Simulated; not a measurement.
# N2 on Au(111), bridge start, 2x2 cell: work function, bands and core levels, part 4 of 5

Aim: how the adsorbate changes the work function, the valence spectrum and the core levels in N2 on Au(111), bridge start, 2x2 cell.

DFT, PBE, plane-wave PAW, scalar-relativistic; PAW set soft_1 (the session's first sound run).

So far, work function, upper face (eV): step 2 (the clean face) 5.26; step 3 (relaxation) 5.11; step 4 (layer-resolved bands, DOS and potential) 5.11.

## Step 5: With spin–orbit coupling

This step: DFT, PBE, plane-wave PAW, with spin-orbit coupling; PAW set soft_1.

Spin–orbit coupling splits and shifts levels of heavy atoms, so the bands are solved again with spinors.

input.yaml reads:

```yaml
crystal:
  lattice:
    - [5.8831284195, 0.0, 0.0]
    - [2.9415642097, 5.094938665, 0.0]
    - [0.0, 0.0, 24.7753313595]
  atoms:
    - { symbol: "N", position: [0.2092507707, 0.0901572117, 0.7886750212] }
    - { symbol: "N", position: [0.2928188391, -0.081883327, 0.7617271532] }
    - { symbol: Au, position: [-3.4097e-05, 1.5931e-05, 0.5921734299] }
    - { symbol: Au, position: [0.5000347177, 1.55521e-05, 0.5921722123] }
    - { symbol: Au, position: [7.1865e-06, 0.5000005148, 0.5921605429] }
    - { symbol: Au, position: [0.5000160093, 0.4999826918, 0.5921834215] }
    - { symbol: Au, position: [0.833325002, 0.3333452483, 0.4950998565] }
    - { symbol: Au, position: [0.3333374291, 0.3333459684, 0.4950996147] }
    - { symbol: Au, position: [0.8333440772, 0.8333216152, 0.4950936292] }
    - { symbol: Au, position: [0.3333381438, 0.8333312242, 0.4951115952] }
    - { symbol: Au, position: [0.166666667, 0.166666667, 0.399662752] }
    - { symbol: Au, position: [0.666666667, 0.166666667, 0.399662752] }
    - { symbol: Au, position: [0.166666667, 0.666666667, 0.399662752] }
    - { symbol: Au, position: [0.666666667, 0.666666667, 0.399662752] }
    - { symbol: Au, position: [0.0, 0.0, 0.302720472] }
    - { symbol: Au, position: [0.5, 0.0, 0.302720472] }
    - { symbol: Au, position: [0.0, 0.5, 0.302720472] }
    - { symbol: Au, position: [0.5, 0.5, 0.302720472] }
kpoints:
  mp_grid: { grid: [6, 6, 1] }
  band_path:
    path:
      - [0.6666666666667, 0.3333333333333, 0.0]
      - [0.0, 0.0, 0.0]
      - [0.5, 0.0, 0.0]
      - [0.6666666666667, 0.3333333333333, 0.0]
    npoints: 20
scf:
  occupations: { method: fermi_dirac, width: 0.05 }
  n_extra_bands: 48
hamiltonian:
  xc: pbe
  pseudopotentials: { kind: paw_fr, paw: { folder: soft_1 } }
output:
  forces: true
  write_potential: true
  volumetric_format: []
  fatbands: true
efield:
  axis: 3
  dipole_correction: true
magnetization:
  noncollinear: true
  spin_orbit: true
```

Started as:

```bash
$ dft run input.yaml --threads 8 --pin off --max-ram 40960MiB --backend cuda --events-out ev --progress --plain --runs-dir out
```

Numbers of over 12 decimals in the logs are rounded to 6 here.

Log:

```text
[...]
non-collinear run that drives no moment, with spin-orbit: no starting moment large enough to seed its density (crystal.atoms[].spin), no starting occupations that ask for one, no magnetisation constraint and no magnetic field, so the semilocal B_xc is pinned to zero
[...]
Crystal: 18 atoms, lattice volume = 742.620 Å³
Basis set: ecut = 420 eV, 14459 PW (Γ), exchange–correlation on 80×80×360 points (8 copies of the dense FFT grid, shifted against one another)
Bands: 362, of which v1, the nominal top of the filled ones, is band 314 counted from 1 (313 counted from 0)
Symmetry: 1 space group operations + 1 with time reversal
[...]
k-points: 20 of 36 (time reversal used)
Projection manifold: j_resolved (fully-relativistic pseudo-atomic orbitals)
[...]
SCF iter   1: F=—  HF=-211790.888016 eV  |F-HF|=—  |Δ(HF+E_count)|=         —  Δρ=5.10e-2  dr2=2.14e1  dr2_m=0.00e0 (ungated)  ethr=3.10e-3  |M|=0.00e0 ∫|m|=0.00e0 μB  |m|>n=0.0e0 m-floor=0.0e0 τ_xc=0.0e0  β_m=1.00  p=-0.000 e·Å  D=-2.00e-6 V/Å  ΔV_dip=0.00 eV  dr2_dipole=6.92e-3  V_vac-E_F(+/−)=4.10/4.10 eV  ⟨swp⟩=7.2  Hψ=34233  notcnv=0  defer=360
[...]
spin=Noncollinear: LDOS preconditioning applied to the charge; magnetization (m_x, m_y, m_z) channels mix plain (no charge-response kernel on spin).
SCF iter   2: F=—  HF=-211788.854342 eV  |F-HF|=—  |Δ(HF+E_count)|=    2.03e0  Δρ=4.26e-2  dr2=1.26e1  dr2_m=0.00e0 (ungated)  ethr=3.10e-3  |M|=0.00e0 ∫|m|=0.00e0 μB  |m|>n=0.0e0 m-floor=0.0e0 τ_xc=0.0e0  β_m=0.79  p=0.426 e·Å  D=1.04e-1 V/Å  ΔV_dip=-2.57 eV  dr2_dipole=2.42e-1  V_vac-E_F(+/−)=2.66/5.24 eV  ⟨swp⟩=3.3  Hψ=18333  notcnv=0  defer=600
SCF iter   3: F=—  HF=-211785.153892 eV  |F-HF|=—  |Δ(HF+E_count)|=    3.70e0  Δρ=6.12e-3  dr2=4.35e-1  dr2_m=0.00e0 (ungated)  ethr=3.10e-3  |M|=0.00e0 ∫|m|=0.00e0 μB  |m|>n=0.0e0 m-floor=0.0e0 τ_xc=0.0e0  β_m=0.73  p=-0.007 e·Å  D=-1.72e-3 V/Å  ΔV_dip=0.04 eV  dr2_dipole=5.09e-3  V_vac-E_F(+/−)=5.23/5.19 eV  ⟨swp⟩=2.5  Hψ=13120  notcnv=0  defer=654
[...]
SCF 1 converged in 10 iterations: F = -211785.067425 eV  dr2 = 7.88e-8
[...]
SCF converged after 10 iterations
[...]
```

Elapsed: 32 s, on 1 × NVIDIA GB200 with 8 threads of Arm Neoverse V2, shared host; peak memory 17 GiB.

This step gave:

- free energy: -211785.0674 eV
- energy at zero smearing: -211785.0357 eV
- smearing term TS: 0.06354 eV
- Fermi energy: 4.541 eV
- work function, upper face: 5.140 eV
- work function, lower face: 5.143 eV

Electronic bands along the path, in eV, zero at the Fermi level; # counts the bands kept:

```
  point   #105   #106   #107   #108   #109   #110  #111  #112
      K  -0.79  -0.79  -0.79  -0.79  -0.79  -0.79  1.12  1.12
halfway  -1.00  -1.00  -0.22  -0.22   0.18   0.18  0.18  0.18
      Γ  -0.06  -0.06   0.17   0.17   0.86   0.86  0.86  0.86
halfway  -0.13  -0.13  -0.08  -0.08  -0.08  -0.08  0.45  0.45
      M  -0.08  -0.08  -0.08  -0.08   0.49   0.49  0.49  0.49
halfway  -1.07  -1.07  -0.91  -0.91   0.17   0.17  0.80  0.80
      K  -0.79  -0.79  -0.79  -0.79  -0.79  -0.79  1.12  1.12
```

Of the projections kept (adsorbate, layer 1, layer 2, layer 3, remaining atoms, not projected), the largest for each band there; the rest of the weight can lie on other orbitals:

```
point                  #105                #106                #107                #108                  #109                  #110                #111                #112
    K  remaining atoms 0.28        layer 1 0.27        layer 1 0.27        layer 1 0.28          layer 1 0.27          layer 1 0.27        layer 3 0.29        layer 2 0.29
    Γ    not projected 0.82  not projected 0.82  not projected 0.92  not projected 0.92    not projected 0.42    not projected 0.42  not projected 0.42  not projected 0.42
    M          layer 2 0.34        layer 2 0.34        layer 3 0.34        layer 3 0.34  remaining atoms 0.33  remaining atoms 0.33        layer 1 0.33        layer 1 0.33
    K  remaining atoms 0.28        layer 1 0.27        layer 1 0.27        layer 1 0.28          layer 1 0.27          layer 1 0.27        layer 3 0.29        layer 2 0.29
```

Side by side:

```
                      quantity  this run  base run  difference
work function, upper face (eV)    5.1404     5.112      0.0284
work function, lower face (eV)    5.1433    5.1154      0.0279
```

Of the bands kept, 6 cross the Fermi level on this path (spinor bands, one electron each).

## Step 6: Z+1 stand-in on atom 1

This step: DFT, PBE, plane-wave PAW, scalar-relativistic; PAW set soft_1.

System of this step: Au16NO. The cell holds 18 atoms: 1 O, 1 N and 16 Au. Its edges and angles: a = 5.883 Å, b = 5.883 Å, c = 24.775 Å, α = 90.0°, β = 90.0°, γ = 60.0°. It derives from Au. Regions: ad, 2 atoms (1 O and 1 N); L1, 4 atoms (4 Au); L2, 4 atoms (4 Au); L3, 4 atoms (4 Au); rest, 4 atoms (4 Au). Vacuum lies along c.

An atom with a screened core hole acts much like the next element, so total energies with that element on different sites give core-level shifts.

input.yaml: that of step 5 with these lines changed.

```diff
@@ -6,3 +6,3 @@
   atoms:
-    - { symbol: "N", position: [0.2092507707, 0.0901572117, 0.7886750212] }
+    - { symbol: O, position: [0.2092507707, 0.0901572117, 0.7886750212] }
     - { symbol: "N", position: [0.2928188391, -0.081883327, 0.7617271532] }
@@ -26,15 +26,8 @@
   mp_grid: { grid: [6, 6, 1] }
-  band_path:
-    path:
-      - [0.6666666666667, 0.3333333333333, 0.0]
-      - [0.0, 0.0, 0.0]
-      - [0.5, 0.0, 0.0]
-      - [0.6666666666667, 0.3333333333333, 0.0]
-    npoints: 20
 scf:
   occupations: { method: fermi_dirac, width: 0.05 }
-  n_extra_bands: 48
+  n_extra_bands: 16
 hamiltonian:
   xc: pbe
-  pseudopotentials: { kind: paw_fr, paw: { folder: soft_1 } }
+  pseudopotentials: { kind: paw, paw: { folder: soft_1 } }
 output:
@@ -43,3 +36,2 @@
   volumetric_format: []
-  fatbands: true
 efield:
@@ -47,4 +39 @@
   dipole_correction: true
-magnetization:
-  noncollinear: true
-  spin_orbit: true
```

Log:

```text
[...]
Crystal: 18 atoms, lattice volume = 742.620 Å³
Basis set: ecut = 420 eV, 14459 PW (Γ), exchange–correlation on 80×80×360 points (8 copies of the dense FFT grid, shifted against one another)
Bands: 174, of which v1, the nominal top of the filled ones, is band 158 counted from 1 (157 counted from 0)
Symmetry: 1 space group operations
[...]
k-points: 20 of 36 (time reversal used)
[...]
SCF iter   1: F=—  HF=-211369.009086 eV  |F-HF|=—  |Δ(HF+E_count)|=         —  Δρ=6.10e-2  dr2=8.22e1  ethr=3.10e-3  p=-0.000 e·Å  D=-1.95e-6 V/Å  ΔV_dip=0.00 eV  dr2_dipole=3.06e1  V_vac-E_F(+/−)=4.63/4.63 eV  ⟨swp⟩=6.1  Hψ=13277  notcnv=0  defer=21
[...]
SCF iter   2: F=—  HF=-211373.160170 eV  |F-HF|=—  |Δ(HF+E_count)|=    4.15e0  Δρ=5.83e-2  dr2=4.83e1  ethr=3.10e-3  p=0.192 e·Å  D=4.68e-2 V/Å  ΔV_dip=-1.16 eV  dr2_dipole=6.91e0  V_vac-E_F(+/−)=5.17/6.33 eV  ⟨swp⟩=3.0  Hψ=9466  notcnv=0  defer=109
[...]
SCF iter  31: F=—  HF=-211365.756643 eV  |F-HF|=—  |Δ(HF+E_count)|=   3.95e-1  Δρ=1.69e-2  dr2=1.33e1  ethr=3.17e-7  p=0.027 e·Å  D=6.49e-3 V/Å  ΔV_dip=-0.16 eV  dr2_dipole=7.77e0  V_vac-E_F(+/−)=4.81/4.97 eV  ⟨swp⟩=10.1  Hψ=24078  notcnv=0
[...]
iteration 31: the SCF's residuals had fallen too slowly under its mixing. It goes on by minimising its free energy, and can end on another state than longer mixing would; under `scf.algorithm: density_mixing` no SCF does so, but by `scf.convergence.dm_fallback`
SCF iter  32: F=—  HF=-211365.450408 eV  |F-HF|=—  |Δ(HF+E_count)|=   3.06e-1  Δρ=4.12e-2  dr2=6.92e1  ethr=3.17e-7  p=0.329 e·Å  D=8.01e-2 V/Å  ΔV_dip=-1.99 eV  dr2_dipole=3.54e1  V_vac-E_F(+/−)=3.59/5.57 eV  ⟨swp⟩=7.3  Hψ=30652  notcnv=0
SCF iter  33: F=—  HF=-211364.389644 eV  |F-HF|=—  |Δ(HF+E_count)|=    1.06e0  Δρ=4.34e-3  dr2=9.33e-1  ethr=3.17e-7  p=0.292 e·Å  D=7.12e-2 V/Å  ΔV_dip=-1.76 eV  dr2_dipole=2.70e-1  V_vac-E_F(+/−)=3.43/5.19 eV  ⟨swp⟩=7.7  Hψ=19986  notcnv=0
[...]
SCF 1 converged in 40 iterations: F = -211364.364706 eV  dr2 = 1.05e-8
[...]
SCF converged after 40 iterations
[...]
```

The job ended after 20 s (1 × NVIDIA GB200 with 8 threads; peak memory 2.3 GiB).

This run has no spin polarisation although its electron count is odd.

This step gave:

```yaml
free_energy: -211364.3647 eV
energy_at_zero_smearing: -211364.2876 eV
smearing_term_ts: 0.1541 eV
fermi_energy: 5.059 eV
```

## Step 7: Z+1 stand-in on atom 2

System of this step: Au16NO. The cell holds 18 atoms: 1 N, 1 O and 16 Au. Its edges and angles: a = 5.883 Å, b = 5.883 Å, c = 24.775 Å, α = 90.0°, β = 90.0°, γ = 60.0°. It derives from Au. Regions: ad, 2 atoms (1 N and 1 O); L1, 4 atoms (4 Au); L2, 4 atoms (4 Au); L3, 4 atoms (4 Au); rest, 4 atoms (4 Au). Vacuum lies along c.

The same swap on atom 2.

input.yaml: that of step 6 with these lines changed.

```diff
@@ -6,4 +6,4 @@
   atoms:
-    - { symbol: O, position: [0.2092507707, 0.0901572117, 0.7886750212] }
-    - { symbol: "N", position: [0.2928188391, -0.081883327, 0.7617271532] }
+    - { symbol: "N", position: [0.2092507707, 0.0901572117, 0.7886750212] }
+    - { symbol: O, position: [0.2928188391, -0.081883327, 0.7617271532] }
     - { symbol: Au, position: [-3.4097e-05, 1.5931e-05, 0.5921734299] }
```

Log:

```text
[...]
Crystal: 18 atoms, lattice volume = 742.620 Å³
Basis set: ecut = 420 eV, 14459 PW (Γ), exchange–correlation on 80×80×360 points (8 copies of the dense FFT grid, shifted against one another)
Bands: 174, of which v1, the nominal top of the filled ones, is band 158 counted from 1 (157 counted from 0)
Symmetry: 1 space group operations
[...]
k-points: 20 of 36 (time reversal used)
[...]
SCF iter   1: F=—  HF=-211368.984099 eV  |F-HF|=—  |Δ(HF+E_count)|=         —  Δρ=6.12e-2  dr2=8.45e1  ethr=3.10e-3  p=-0.000 e·Å  D=-2.03e-6 V/Å  ΔV_dip=0.00 eV  dr2_dipole=3.33e1  V_vac-E_F(+/−)=4.63/4.63 eV  ⟨swp⟩=6.1  Hψ=13321  notcnv=0  defer=21
[...]
SCF iter   6: F=—  HF=-211368.256222 eV  |F-HF|=—  |Δ(HF+E_count)|=   9.81e-1  Δρ=2.10e-2  dr2=1.85e1  ethr=3.10e-3  p=-0.371 e·Å  D=-9.04e-2 V/Å  ΔV_dip=2.24 eV  dr2_dipole=1.05e1  V_vac-E_F(+/−)=7.26/5.02 eV  ⟨swp⟩=2.3  Hψ=5884  notcnv=0  defer=98
[...]
SCF 1 converged in 41 iterations: F = -211364.364546 eV  dr2 = 1.01e-8
[...]
SCF converged after 41 iterations
[...]
```

Run time: 5.2 s. Hardware: 1 × NVIDIA GB200 with 8 threads; peak memory 1.5 GiB.

This step gave:

* free energy: -211364.3645 eV
* energy at zero smearing: -211364.2859 eV
* smearing term TS: 0.1572 eV
* Fermi energy: 4.994 eV

## Step 8: Z+1 stand-in on atom 4

A single point: the atoms stay put, and the electrons are solved self-consistently.

System of this step: HgAu15N2. The cell holds 18 atoms: 2 N, 15 Au and 1 Hg. Cell: a = 5.883 Å, b = 5.883 Å, c = 24.775 Å, α = 90.0°, β = 90.0°, γ = 60.0°. It derives from Au. Regions: ad, 2 atoms (2 N); L1, 4 atoms (3 Au and 1 Hg); L2, 4 atoms (4 Au); L3, 4 atoms (4 Au); rest, 4 atoms (4 Au). Vacuum lies along c.

The same swap on atom 4.

input.yaml: that of step 7 with these lines changed.

```diff
@@ -7,5 +7,5 @@
     - { symbol: "N", position: [0.2092507707, 0.0901572117, 0.7886750212] }
-    - { symbol: O, position: [0.2928188391, -0.081883327, 0.7617271532] }
+    - { symbol: "N", position: [0.2928188391, -0.081883327, 0.7617271532] }
     - { symbol: Au, position: [-3.4097e-05, 1.5931e-05, 0.5921734299] }
-    - { symbol: Au, position: [0.5000347177, 1.55521e-05, 0.5921722123] }
+    - { symbol: Hg, position: [0.5000347177, 1.55521e-05, 0.5921722123] }
     - { symbol: Au, position: [7.1865e-06, 0.5000005148, 0.5921605429] }
```

Log:

```text
[...]
Crystal: 18 atoms, lattice volume = 742.620 Å³
Basis set: ecut = 420 eV, 14459 PW (Γ), exchange–correlation on 80×80×360 points (8 copies of the dense FFT grid, shifted against one another)
Bands: 174, of which v1, the nominal top of the filled ones, is band 158 counted from 1 (157 counted from 0)
Symmetry: 1 space group operations
[...]
k-points: 20 of 36 (time reversal used)
[...]
SCF iter   1: F=—  HF=-211853.439072 eV  |F-HF|=—  |Δ(HF+E_count)|=         —  Δρ=4.45e-2  dr2=1.53e1  ethr=3.10e-3  p=-0.000 e·Å  D=-1.81e-6 V/Å  ΔV_dip=0.00 eV  dr2_dipole=4.40e-2  V_vac-E_F(+/−)=4.21/4.21 eV  ⟨swp⟩=6.2  Hψ=13321  notcnv=0  defer=6
[...]
SCF iter   6: F=—  HF=-211849.103091 eV  |F-HF|=—  |Δ(HF+E_count)|=   1.78e-3  Δρ=4.92e-4  dr2=3.31e-3  ethr=7.89e-6  p=0.026 e·Å  D=6.34e-3 V/Å  ΔV_dip=-0.16 eV  dr2_dipole=7.40e-4  V_vac-E_F(+/−)=4.94/5.10 eV  ⟨swp⟩=2.1  Hψ=5572  notcnv=0  defer=91
[...]
SCF 1 converged in 11 iterations: F = -211849.105820 eV  dr2 = 2.98e-8
[...]
SCF converged after 11 iterations
[...]
```

The job ended after 3.2 s (1 × NVIDIA GB200 with 8 threads; peak memory 1.5 GiB).

This step gave:

* free energy: -211849.1058 eV
* energy at zero smearing: -211849.0777 eV
* smearing term TS: 0.05628 eV
* Fermi energy: 4.640 eV

(Continued in part 5 of 5.)

[Logs are printed without paths, hosts, clocks, repeated set-up lines and the standing remarks that a program may print on its own settings, such as how far it seeks lower states.]

[Hosts, paths, dates, database ids (printed as entryN), source tags and the programs' standing remarks are cut or masked in the printed files.]

[Maps of the electrostatic potential energy from the program leave out the sawtooth potential of an applied field or a dipole correction, so their vacuum need not be flat; work functions include it.]
